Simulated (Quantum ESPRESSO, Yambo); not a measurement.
MoSeS (2H monolayer (Janus)), treated twice.

The cell holds 3 atoms: 1 Mo, 1 S and 1 Se. Cell: a = 3.252 Å, b = 3.252 Å, c = 16.000 Å, α = 90.0°, β = 90.0°, γ = 120.0°. Vacuum lies along c.

```
Mo S Se
1.0
     3.25209    0.00000    0.00000
    -1.62605    2.81640    0.00000
     0.00000    0.00000   16.00000
Mo S Se
1 1 1
Cartesian
  0.0000 1.8776 8.0591
  1.6260 0.9388 9.5870
  1.6260 0.9388 6.3539
```

The structure was relaxed with PBE. The runs that relaxed it are not among those shown.

The first (Yambo, G0W0 on PBE, norm-conserving files, 9×9×1 mesh, 80 bands, screening to 108.8 eV, Godby-Needs plasmon pole) moved the gap on the mesh from 1.56 eV to 2.46 eV.

**Question.** What gap does the second give (Yambo, G0W0 on PBE, norm-conserving files, 9×9×1 mesh, 154 bands, screening to 142.9 eV, Godby-Needs plasmon pole)?

2.43 eV, that is −0.03 eV from the first. More bands and a higher cutoff deepen the correlation part, unequally for the two edges.

In the G0W0 run levels were corrected at 2 k points alone, so a gap called «on the mesh» is the least over those, and an edge elsewhere would be missed.

The many-body steps are scalar-relativistic: spin-orbit coupling is not in them.

Measured cost of this study's runs, whether or not they are used above (PBE, MoSeS, 3 atoms, cutoff 104 Ry), all on 8 MPI ranks of Arm Neoverse V2, shared host:

| program | run | k-mesh | bands | wall time |
| --- | --- | --- | --- | --- |
| Quantum ESPRESSO's pw.x | SCF | 12×12×1 | – | 31 s |
| Quantum ESPRESSO's pw.x | states at fixed density | 9×9×1 | 306 | 2 min |

Each time is that of one step. Some steps read the files of earlier runs, which need not all be listed here.

[Paths, hosts, dates, memory and timing lines, banners, echoed tables and standing remarks are left out of the program output.]

[Logs are printed without paths, hosts, clocks, repeated set-up lines and the standing remarks that a program may print on its own settings, such as how far it seeks lower states.]

[Runs of the session that timed out or met a known fault of the program may be left out.]

[Hosts, paths, dates, database ids (printed as entryN), source tags and the programs' standing remarks are cut or masked in the printed files.]

[This study's Quantum ESPRESSO runs used version 7.5.]
